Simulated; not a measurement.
# ZrN/WSe2/Mg under bias, part 3 of 5

Aim: the current through ZrN/WSe2/Mg at finite bias, with the potential solved under that bias. The lower electrode is ZrN rock salt(111), the upper one Mg hcp(0001); the barrier is WSe2 2H layers (two layers in the relaxed core). In the first transport cell, after relaxation, the nearest pair of electrode and barrier is Zr–Se at 2.71 Å, along the normal, at the lower face and Mg–Se at 2.76 Å, along the normal, at the upper one. All share a net of side 3.3 Å, which strains the lower electrode by +1.5 %, the upper one by +3.5 % and the barrier by +0.0 %, against typed lattice constants near PBE's. The first steps treat the bulk electrodes alone.

PBE+D3(BJ) DFT, plane waves, PAW files (the session's first sound run).

So far. Step 4 (Relaxation): The largest force component on a free atom ends at 0.035 eV/Å. At one or more of this run's solves the program warned of density in the dipole ramp over its bound, where dipole, forces and levels can be off.

**5. The voltage sweep**

This step: PBE DFT, plane waves, PAW files; current against voltage, self-consistent between two reservoirs.

System of this step: ZrN/WSe2/Mg. The cell holds 33 atoms: 8 N, 8 Zr, 4 Se, 2 W and 11 Mg. Cell: a = 3.300 Å, b = 3.300 Å, c = 73.062 Å, α = 90.0°, β = 90.0°, γ = 120.0°. Regions: left electrode, 16 atoms (8 N and 8 Zr); barrier, 6 atoms (4 Se and 2 W); right electrode, 11 atoms (11 Mg). Vacuum lies along c.

Under bias the potential drop changes the barrier, so density and potential are solved anew at each voltage between two reservoirs. The leads must hold the reservoirs as well as the screening charge.

File input.yaml:

```yaml
crystal:
  lattice:
    - [3.3, 0.0, 0.0]
    - [-1.65, 2.8578838325, 0.0]
    - [0.0, 0.0, 73.0618960475]
  atoms:
    - { symbol: "N", position: [0.0, 0.0, 0.0958091752] }
    - { symbol: Zr, position: [0.33333333, 0.66666667, 0.1134787545] }
    - { symbol: "N", position: [0.66666667, 0.33333333, 0.1311483338] }
    - { symbol: Zr, position: [0.0, 0.0, 0.1488179131] }
    - { symbol: "N", position: [0.33333333, 0.66666667, 0.1664874924] }
    - { symbol: Zr, position: [0.66666667, 0.33333333, 0.1841570717] }
    - { symbol: "N", position: [0.0, 0.0, 0.201826651] }
    - { symbol: Zr, position: [0.33333333, 0.66666667, 0.2194962303] }
    - { symbol: "N", position: [0.66666667, 0.33333333, 0.2371658096] }
    - { symbol: Zr, position: [0.0, 0.0, 0.2548353889] }
    - { symbol: "N", position: [0.33333333, 0.66666667, 0.2725049682] }
    - { symbol: Zr, position: [0.66666667, 0.33333333, 0.2901745475] }
    - { symbol: "N", position: [0.0, 0.0, 0.3078441267] }
    - { symbol: Zr, position: [0.33333333, 0.66666667, 0.325513706] }
    - { symbol: "N", position: [0.66666667, 0.33333333, 0.3431832853] }
    - { symbol: Zr, position: [0.0, 0.0, 0.3573623727] }
    - { symbol: Se, position: [0.0, 0.0, 0.3944368797] }
    - { symbol: W, position: [0.66666667, 0.33333333, 0.4177629288] }
    - { symbol: Se, position: [0.0, 0.0, 0.4406560639] }
    - { symbol: Se, position: [0.66666667, 0.33333333, 0.4815239383] }
    - { symbol: W, position: [0.0, 0.0, 0.5045062824] }
    - { symbol: Se, position: [0.66666667, 0.33333333, 0.527565876] }
    - { symbol: Mg, position: [0.66666667, 0.33333333, 0.5653926524] }
    - { symbol: Mg, position: [0.33333333, 0.66666667, 0.5988091974] }
    - { symbol: Mg, position: [0.66666667, 0.33333333, 0.6327404893] }
    - { symbol: Mg, position: [0.33333333, 0.66666667, 0.6666717813] }
    - { symbol: Mg, position: [0.66666667, 0.33333333, 0.7006030732] }
    - { symbol: Mg, position: [0.33333333, 0.66666667, 0.7345343651] }
    - { symbol: Mg, position: [0.66666667, 0.33333333, 0.7684656571] }
    - { symbol: Mg, position: [0.33333333, 0.66666667, 0.802396949] }
    - { symbol: Mg, position: [0.66666667, 0.33333333, 0.8363282409] }
    - { symbol: Mg, position: [0.33333333, 0.66666667, 0.8702595329] }
    - { symbol: Mg, position: [0.66666667, 0.33333333, 0.9041908248] }
kpoints:
  mp_grid: { grid: [12, 12, 1] }
scf:
  occupations: { method: fermi_dirac, width: 0.1 }
  max_iter: 150
hamiltonian:
  xc: pbe
output:
  current_voltage:
    bias: [0.5, 1.5, -0.5, -1.5]
    kmesh: [18, 18]
    leads: [[6, 8], [27, 29]]
    electrode_ends: [15, 22]
  write_potential: true
  write_density: true
  volumetric_format: npy
  elf: true
```

Command:

```
dft run input.yaml --threads 4 --pin off --max-ram 16384MiB --backend cpu --events-out ev --progress --plain --runs-dir out
```

Numbers of over 12 decimals in the logs are rounded to 6 here.

Log:

```text
[...]
Crystal: 33 atoms, lattice volume = 689.048 Å³
Basis set: ecut = 420 eV, 13697 PW (Γ)
Bands: 203, of which v1, the nominal top of the filled ones, is band 169 counted from 1 (168 counted from 0)
Symmetry: 6 space group operations
[...]
k-points: 19 of 144 (time reversal used)
[...]
SCF iter   1: F=—  HF=-100382.060518 eV  |F-HF|=—  |Δ(HF+E_count)|=         —  Δρ=2.40e-2  dr2=2.50e3  ethr=1.77e-3  ⟨swp⟩=9.3  Hψ=17896  notcnv=0  defer=4
[...]
SCF iter  12: F=-100376.319446 eV  HF=-100376.319446 eV  |F-HF|=2.38e-8  |Δ(HF+E_count)|=   2.38e-8  Δρ=1.26e-6  dr2=9.11e-8  ethr=2.96e-11  ⟨swp⟩=19.2  Hψ=14914  notcnv=0
SCF 1 converged in 12 iterations: F = -100376.319446 eV  dr2 = 9.11e-8
[...]
bias +0 V, iteration  1: dr2 4.39e-2 eV, mean Fermi level 8.3822 eV
bias +0 V, iteration  2: dr2 1.38e-3 eV, mean Fermi level 8.3852 eV
bias +0 V, iteration  3: dr2 4.24e-4 eV, mean Fermi level 8.3860 eV
bias +0 V, iteration  4: dr2 3.37e-5 eV, mean Fermi level 8.3858 eV
bias +0 V, iteration  5: dr2 4.77e-6 eV, mean Fermi level 8.3861 eV
bias +0 V, iteration  6: dr2 2.20e-7 eV, mean Fermi level 8.3861 eV
bias +0 V, iteration  7: dr2 3.50e-8 eV, mean Fermi level 8.3861 eV
bias +0.5 V, iteration  1: dr2 1.78e2 eV, mean Fermi level 8.3571 eV
bias +0.5 V, iteration  2: dr2 1.80e1 eV, mean Fermi level 8.3855 eV
bias +0.5 V, iteration  3: dr2 6.79e-1 eV, mean Fermi level 8.4037 eV
bias +0.5 V, iteration  4: dr2 2.57e-2 eV, mean Fermi level 8.4060 eV
bias +0.5 V, iteration  5: dr2 4.81e-3 eV, mean Fermi level 8.4081 eV
bias +0.5 V, iteration  6: dr2 7.06e-4 eV, mean Fermi level 8.4075 eV
bias +0.5 V, iteration  7: dr2 2.26e-5 eV, mean Fermi level 8.4075 eV
bias +0.5 V, iteration  8: dr2 1.77e-6 eV, mean Fermi level 8.4074 eV
bias +0.5 V, iteration  9: dr2 5.62e-7 eV, mean Fermi level 8.4074 eV
bias +0.5 V, iteration 10: dr2 2.37e-7 eV, mean Fermi level 8.4074 eV
bias +0.5 V, iteration 11: dr2 5.26e-8 eV, mean Fermi level 8.4074 eV
bias +1.5 V, iteration  1: dr2 1.72e2 eV, mean Fermi level 8.3941 eV
bias +1.5 V, iteration  2: dr2 2.99e1 eV, mean Fermi level 8.4216 eV
bias +1.5 V, iteration  3: dr2 2.67e0 eV, mean Fermi level 8.4358 eV
bias +1.5 V, iteration  4: dr2 6.68e-1 eV, mean Fermi level 8.4373 eV
bias +1.5 V, iteration  5: dr2 1.86e-1 eV, mean Fermi level 8.4373 eV
bias +1.5 V, iteration  6: dr2 2.01e-2 eV, mean Fermi level 8.4381 eV
bias +1.5 V, iteration  7: dr2 7.38e-4 eV, mean Fermi level 8.4385 eV
bias +1.5 V, iteration  8: dr2 2.21e-4 eV, mean Fermi level 8.4379 eV
bias +1.5 V, iteration  9: dr2 4.45e-5 eV, mean Fermi level 8.4381 eV
bias +1.5 V, iteration 10: dr2 4.44e-6 eV, mean Fermi level 8.4380 eV
bias +1.5 V, iteration 11: dr2 9.28e-7 eV, mean Fermi level 8.4380 eV
bias +1.5 V, iteration 12: dr2 1.15e-7 eV, mean Fermi level 8.4380 eV
bias +1.5 V, iteration 13: dr2 3.29e-8 eV, mean Fermi level 8.4379 eV
bias -0.5 V, iteration  1: dr2 1.36e-1 eV, mean Fermi level 8.3681 eV
bias -0.5 V, iteration  2: dr2 1.74e-2 eV, mean Fermi level 8.3655 eV
bias -0.5 V, iteration  3: dr2 2.07e-3 eV, mean Fermi level 8.3635 eV
bias -0.5 V, iteration  4: dr2 2.44e-4 eV, mean Fermi level 8.3643 eV
bias -0.5 V, iteration  5: dr2 4.25e-5 eV, mean Fermi level 8.3641 eV
bias -0.5 V, iteration  6: dr2 1.15e-5 eV, mean Fermi level 8.3641 eV
bias -0.5 V, iteration  7: dr2 3.62e-6 eV, mean Fermi level 8.3641 eV
bias -0.5 V, iteration  8: dr2 2.76e-7 eV, mean Fermi level 8.3641 eV
bias -0.5 V, iteration  9: dr2 3.45e-8 eV, mean Fermi level 8.3641 eV
bias -1.5 V, iteration  1: dr2 1.65e2 eV, mean Fermi level 8.4013 eV
bias -1.5 V, iteration  2: dr2 2.62e1 eV, mean Fermi level 8.3282 eV
bias -1.5 V, iteration  3: dr2 1.23e1 eV, mean Fermi level 8.3208 eV
bias -1.5 V, iteration  4: dr2 1.12e0 eV, mean Fermi level 8.3082 eV
bias -1.5 V, iteration  5: dr2 1.45e-1 eV, mean Fermi level 8.3078 eV
bias -1.5 V, iteration  6: dr2 6.24e-3 eV, mean Fermi level 8.3060 eV
bias -1.5 V, iteration  7: dr2 2.58e-3 eV, mean Fermi level 8.3086 eV
bias -1.5 V, iteration  8: dr2 3.55e-4 eV, mean Fermi level 8.3080 eV
bias -1.5 V, iteration  9: dr2 2.30e-4 eV, mean Fermi level 8.3078 eV
bias -1.5 V, iteration 10: dr2 1.31e-5 eV, mean Fermi level 8.3077 eV
bias -1.5 V, iteration 11: dr2 6.38e-6 eV, mean Fermi level 8.3077 eV
bias -1.5 V, iteration 12: dr2 6.97e-7 eV, mean Fermi level 8.3076 eV
bias -1.5 V, iteration 13: dr2 9.30e-8 eV, mean Fermi level 8.3076 eV
transmission: 195 of 1924 steps passed
transmission: 387 of 1924 steps passed
[...]
transmission: 1961 of 1961 steps passed
WARN: The output density's exchange-correlation potential varies sharply where the density is thin. Do not read a vacuum level from v_tot or v_xc, or from such a field of the output density. On a cell that repeats whose density bears no net charge and no dipole along the vacuum's axis use v_es (v_loc + v_h of the components); under efield.dipole_correction with no amplitude use v_es + v_field, which holds any externa [...]
SCF converged after 12 iterations
Free energy (F): -100376.319446 eV
[...]
Internal energy: -100375.888621 eV  (E = F + TS)
E sigma→0 (E₀):  -100376.104033 eV
Entropy (-TS):   -0.430825 eV (-13.055 meV/atom)
Fermi energy:    8.381635 eV
[...]
--- Band table (eV; the first three rows and the last of 19) ---
  k-point 0: bands = [... 165 lower, 8.0051, 8.0051, 8.0486, 8.2347, 8.2347, 8.4119, 8.5765, 8.6848, ... 30 higher]
  k-point 1: bands = [... 165 lower, 7.9130, 8.0791, 8.0976, 8.1062, 8.3045, 8.3953, 8.6024, 8.7314, ... 30 higher]
  k-point 2: bands = [... 165 lower, 7.8810, 7.9113, 8.1350, 8.2330, 8.3639, 8.5140, 8.7320, 8.7885, ... 30 higher]
  k-point 18: bands = [... 165 lower, 8.1349, 8.2607, 8.3072, 8.3188, 8.4727, 8.6228, 8.6304, 8.6768, ... 30 higher]
--- Current–voltage curve ---
  leads      : [6, 8] from 7.00 to 25.07 and [27, 29] from 43.75 to 66.06 Å, reservoirs outside 18.50 and 51.86
  electrodes : end at 26.11 and 41.31 Å
  density    : 259 bands, filled at a thermal energy of 1.000e-1 eV; current at 300 K
  bias (V)   current (A)   every other point   every other energy   edges, levels   drop (V)   electrons moved   misfit (meV)   iterations
        +0      0.0000e0            0.0000e0             0.0000e0        0.0000e0     +0.000            0.00e0           97.7   7
      +0.5     1.6573e-6           1.4065e-6            1.6586e-6      5.9283e-11     +0.474           8.76e-3           93.3   11
      +1.5     6.6853e-6           7.0301e-6            6.6955e-6       1.9138e-8     +1.428           1.77e-2           81.9   13
      -0.5    -1.1815e-6          -1.2830e-6           -1.1815e-6      1.4425e-11     -0.481          -9.82e-3           97.9   9
      -1.5    -3.7211e-6          -3.8615e-6           -3.7127e-6      7.6791e-10     -1.438          -2.45e-2          104.8   13
  At 0 V the conductance is 3.8280e-6 S, 4.0590e13 S/m².
  At 1.5 V, more electrons lie in bound states, which couple to no lead and are filled by their side, than have moved since 0 V: before a thin film that holds them the field can be low. See output.current_voltage.electrode_ends.
```

It took 41 min on 4 threads of Arm Neoverse V1, shared host; peak memory 6.1 GiB; 2.6 h of CPU time.

This step gave:

* free energy: -100376.3194 eV
* Fermi energy: 8.382 eV
* conductance at zero bias: 4.06e13 S/m²

Checks by voltage:

```
bias (V)  current density (ampere/m²)  current on every other mesh point (ampere)  drop across the junction (V)  electrons moved  electrons in bound states  misfit, lower lead (eV)  misfit, upper lead (eV)  iterations
    -1.5                     -3.95e13                                    -3.86e-6                        -1.438         -0.02449                    0.01897                   0.1048                    0.025          13
    -0.5                     -1.25e13                                    -1.28e-6                       -0.4811         -0.00982                    4.21e-4                  0.09786                  0.01577           9
       0                            0                                           0                             0                0                          0                  0.09772                  0.01247           7
     0.5                      1.76e13                                     1.41e-6                        0.4742         0.008758                   0.003534                  0.09329                 0.007966          11
     1.5                      7.09e13                                     7.03e-6                         1.428          0.01767                    0.07575                  0.08185                  0.02832          13
```

Cell area 9.431 Å^2. The current through one cell by bias:

```
bias (V)  current through one cell (μA)
   -1.50                          -3.72
   -0.50                          -1.18
    0.00                              0
    0.50                           1.66
    1.50                           6.69
```

Bias 0 V. The transmission and channels, zone mean by energy, zero at the mean Fermi level:

```
energy (eV)  transmission  channels, left  channels, right
     -0.259        0.0180            1.35            0.799
     -0.233        0.0197            1.35            0.799
     -0.207        0.0208            1.35            0.744
     -0.181        0.0238            1.35            0.744
     -0.155        0.0263            1.35            0.744
     -0.129        0.0299            1.31            0.744
     -0.103        0.0347            1.31            0.818
     -0.078        0.0375            1.31            0.818
     -0.052        0.0416            1.35            0.781
     -0.026        0.0453            1.39            0.855
      0.000        0.0492            1.39            0.873
      0.026        0.0531            1.39            0.873
      0.052        0.0570            1.39            0.861
      0.078        0.0616            1.43            0.861
      0.103        0.0681            1.44            0.880
      0.129        0.0718            1.41            0.917
      0.155        0.0767            1.41            0.935
      0.181        0.0864            1.43            0.954
      0.207        0.0799            1.43            0.972
      0.233        0.0920            1.46            0.935
      0.259        0.0696            1.48            0.935
```

Bias 1.5 V. The transmission and channels, zone mean by energy, zero at the mean Fermi level:

```
energy (eV)  transmission  channels, left  channels, right
     -1.008        5.6e-5           0.528            0.855
     -0.905        5.7e-5           0.565            0.744
     -0.801        6.8e-5           0.620            0.818
     -0.698        7.9e-5           0.657            0.873
     -0.595        1.1e-4           0.694            0.880
     -0.491        1.5e-4           0.694            0.972
     -0.388        2.2e-4           0.787             1.10
     -0.310        3.1e-4           0.880             1.08
     -0.207       0.00115           0.917             1.19
     -0.103        0.0104           0.954             1.16
     -0.026        0.0307           0.954             1.10
      0.000       0.00623           0.954             1.14
      0.103        0.0131            1.08             1.14
      0.207        0.0705            1.15             1.34
      0.310         0.137            1.18             1.38
      0.388         0.131            1.20             1.38
      0.465         0.174            1.35             1.47
      0.491         0.179            1.35             1.42
      0.543         0.202            1.35             1.39
      0.595         0.183            1.31             1.41
      0.698         0.145            1.39             1.32
      0.801        0.0948            1.43             1.24
      0.905        0.0950            1.43             1.24
      0.957         0.112            1.46             1.47
      1.008         0.171             1.5             1.41
```

Bias -1.5 V. Table of transmission and channels, zone mean by energy, zero at the mean Fermi level:

```
energy (eV)  transmission  channels, left  channels, right
     -1.008        0.0113            1.26             1.04
     -0.905        0.0101            1.35             1.08
     -0.853        0.0328            1.31             1.08
     -0.801        0.0109            1.31             1.08
     -0.698       0.00830            1.39             1.11
     -0.595        0.0113            1.41             1.11
     -0.491        0.0101            1.46             1.13
     -0.388       0.00899            1.52             1.13
     -0.310       0.00910            1.56             1.04
     -0.207       0.00851            1.59            0.981
     -0.103       0.00889            1.74            0.920
      0.000       0.00868            1.69            0.833
      0.103        0.0122            1.80            0.870
      0.207        0.0138            1.78            0.722
      0.310        0.0185            1.67            0.818
      0.388        0.0276            1.72            0.929
      0.414        0.0345            1.74            0.929
      0.491        0.0687            1.81            0.799
      0.569         0.109            1.91            0.744
      0.595         0.120            1.87            0.744
      0.646         0.142            1.70            0.818
      0.698         0.122            1.69            0.855
      0.801         0.179            1.83            0.861
      0.905         0.186            2.01            0.954
      0.931         0.190            2.02            0.972
      1.008         0.203            1.90             1.01
```

Hartree potential energy less that at 0 V, planar mean against z:

```
z (Å)  0.5 V (eV)  1.5 V (eV)  -0.5 V (eV)  -1.5 V (eV)
  0.0    -0.00845     -0.0258      0.00208     -0.00728
  2.5       0.103       0.303       -0.107       -0.335
  5.0       0.213       0.630       -0.216       -0.660
  7.5       0.271       0.802       -0.271       -0.827
 10.0       0.270       0.799       -0.272       -0.825
 12.5       0.268       0.792       -0.270       -0.821
 15.0       0.263       0.782       -0.261       -0.796
 17.5       0.258       0.766       -0.257       -0.782
 20.0       0.260       0.771       -0.262       -0.800
 22.5       0.252       0.746       -0.260       -0.786
 25.0       0.253       0.744       -0.260       -0.780
 27.5       0.260       0.740       -0.273       -0.872
 30.0       0.210       0.558       -0.223       -0.528
 32.5       0.171       0.452       -0.180       -0.358
 35.0      -0.100      -0.107        0.123        0.413
 37.5      -0.139      -0.217        0.162        0.502
 40.0      -0.203      -0.584        0.213        0.606
 42.5      -0.218      -0.670        0.221        0.637
 45.0      -0.216      -0.665        0.220        0.638
 47.5      -0.217      -0.667        0.221        0.642
 50.0      -0.218      -0.666        0.221        0.646
 52.5      -0.214      -0.658        0.222        0.647
 55.0      -0.216      -0.665        0.223        0.651
 57.5      -0.225      -0.694        0.225        0.658
 60.0      -0.229      -0.700        0.227        0.665
 62.5      -0.229      -0.698        0.228        0.671
 65.0      -0.230      -0.701        0.228        0.671
 67.5      -0.230      -0.704        0.226        0.664
 70.0      -0.144      -0.428        0.136        0.395
 72.5     -0.0334     -0.0996       0.0267       0.0666
```

ELF in the ca plane at fractional y = 0.333, with atoms of N and Zr and W and Se and Mg within 0.2 Å of it. It is the smooth field of the valence electrons, not physical close to the nuclei.

Ten even steps from '0' (0.00) to '9' (0.79), each cell a mean:
```
00000000000000001234321137985211232367523321
00000000000000000011111389899521212798951221
00000000000000000000011598269732214962882122
00000000000000000000111499589632213885972122
00000000000000000122211259997311222589832221
00000000000000001466421124763111354234224421
00000000000000013688523321221332367421257522
00000000000000013798534421112442377521368623
00000000000000002577522212432222365311146522
```
Columns run along c (16.0 Å, from fractional 0.00 to 0.22 of the cell), rows up along a (3.3 Å). Atoms in or near the plane, at fractional coordinates: N at (0.13, 0.67), Zr at (0.18, 0.67).

Electrostatic potential energy in the ca plane at fractional y = 0.333, with atoms of N and Zr and W and Se and Mg within 0.2 Å of it. With pseudopotentials it is smooth inside the atoms' cores, unlike the true potential.

Ten even steps from '0' (-38 eV) to '9' (11 eV), each cell a mean:
```
89999998655788888655799987678999999998767899
89999996565589986566589861037999999997302689
89999985677579985677578840016899999986000489
89999985676579986576579850016899999997100589
99999997555688887555689874368999999998645789
88999999877887788877899988889999889999888899
77899999999876678999999999999998888999999999
76789999999876568999999999999998888999999999
87899999988887678888999999899998889999989999
```
Columns run along c (16.0 Å, from fractional 0.44 to 0.66 of the cell; values clipped at the 3rd and 97th percentile), rows up along a (3.3 Å). Atoms in or near the plane, at fractional coordinates: Se at (0.48, 0.67), Se at (0.53, 0.67), Mg at (0.57, 0.67), Mg at (0.63, 0.67).

Valence density in the ca plane at fractional y = 0.333, with atoms of N and Zr and W and Se and Mg within 0.2 Å of it. It is the smooth field of the valence electrons, not physical close to the nuclei.

Ten steps, logarithmic in the rise over the least value, from '0' (0.0 e/Å³) to '9' (3.8 e/Å³), each cell a mean:
```
00000000000000000123333445665443344577754433
00000000000000000112223468886433335899974333
00000000000000000011223469997533335899984333
00000000000000000011223468997533335899974333
00000000000000000122333456776433334689864333
00000000000000001234444445554444444556544444
00000000000000001245556554344555555443445555
00000000000000001345556654334665555433445555
00000000000000001234445544444555454444445545
```
Columns run along c (16.0 Å, from fractional 0.00 to 0.22 of the cell), rows up along a (3.3 Å). Atoms in or near the plane, at fractional coordinates: N at (0.13, 0.67), Zr at (0.18, 0.67).

All 5 points reached self-consistency. On every other mesh point the currents change by up to 15 %. The leads' potential repeats within 105 meV, on the large side, so longer leads could move the currents.

[end of part 3 of 5]

[Logs are printed without paths, hosts, clocks, repeated set-up lines and the standing remarks that a program may print on its own settings, such as how far it seeks lower states.]

[Hosts, paths, dates, database ids (printed as entryN), source tags and the programs' standing remarks are cut or masked in the printed files.]
